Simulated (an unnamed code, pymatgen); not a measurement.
# An unknown phase: cell and symmetry from its lines

The list is the powder pattern of one crystalline phase, taken with neutrons of λ = 1.1545 Å. It contains Bi and N.

The pattern is calculated, not measured: kinematic powder neutron diffraction, constant wavelength, bound coherent scattering lengths of natural elements, Lorentz factor 1/(sin² θ cos θ), nuclear scattering alone (pymatgen; isotropic B of 0.69 Å² (Bi) and 1.49 Å² (N)). Listed are all lines between 2° and 80°, the first 10.

| 2θ (°) | d (Å) | I |
| --- | --- | --- |
| 22.684 | 2.9352 | 0.2 |
| 26.252 | 2.5419 | 100.0 |
| 37.465 | 1.7974 | 94.4 |
| 46.324 | 1.4676 | 39.7 |
| 54.024 | 1.2710 | 21.2 |
| 59.331 | 1.1663 | 0.1 |
| 61.033 | 1.1368 | 64.5 |
| 67.594 | 1.0377 | 51.3 |
| 72.314 | 0.9784 | 0.2 |
| 79.928 | 0.8987 | 17.7 |

Q: What are the crystal system, the lattice parameters and the possible space groups?

Take 1/d² = (2 sin θ/λ)² for each line. The values are whole multiples N of one number, 0.038691 Å⁻², so the metric is cubic with N = h² + k² + l².

```
2θ (°)  1/d² (Å⁻²)   N       hkl  a = d√N (Å)
22.684     0.11607   3       111       5.0839
26.252     0.15477   4       200       5.0838
37.465     0.30952   8       220       5.0839
46.324     0.46429  12       222       5.0839
54.024     0.61905  16       400       5.0839
59.331     0.73514  19       331       5.0838
61.033     0.77381  20       420       5.0839
67.594     0.92857  24       422       5.0839
72.314     1.04466  27  511, 333       5.0839
79.928     1.23810  32       440       5.0839
```

Cell: a = 5.0839 Å; volume 131.4 Å³.

All indices obey h, k, l all odd or all even, so the lattice is face-centred (F). The space group sets no further condition on zones or rows. Absences alone leave F23, Fm-3, F432, F-43m and Fm-3m; intensities must choose among them.

The lines alone don't give the cell's content. In the model, 4 formula units of BiN fill the cell, 16.4 Å³ a site, density 11.27 g/cm³.

The structure behind the pattern is BiN in Fm-3m (no. 225):

| site | atom | x | y | z |
| --- | --- | --- | --- | --- |
| 4b | Bi | 0 | 1/2 | 0 |
| 4a | N | 0 | 0 | 0 |

A made-up structure: cell and coordinates come from a PBEsol relaxation of a made-up starting structure.

Run times and hardware (BiN), all on 4 threads of Arm Neoverse V1, shared host:

| program | run | level | atoms | k-mesh | cutoff | wall time |
| --- | --- | --- | --- | --- | --- | --- |
| pymatgen | neutron powder pattern | – | – | – | – | 2 s |
| unnamed code | cell relaxation | PBEsol | 2 | 8×8×8 | 420 eV | 5.4 s |

[Logs are printed without paths, hosts, clocks, repeated set-up lines and the standing remarks that a program may print on its own settings, such as how far it seeks lower states.]

[A formula made up here can match a known compound.]
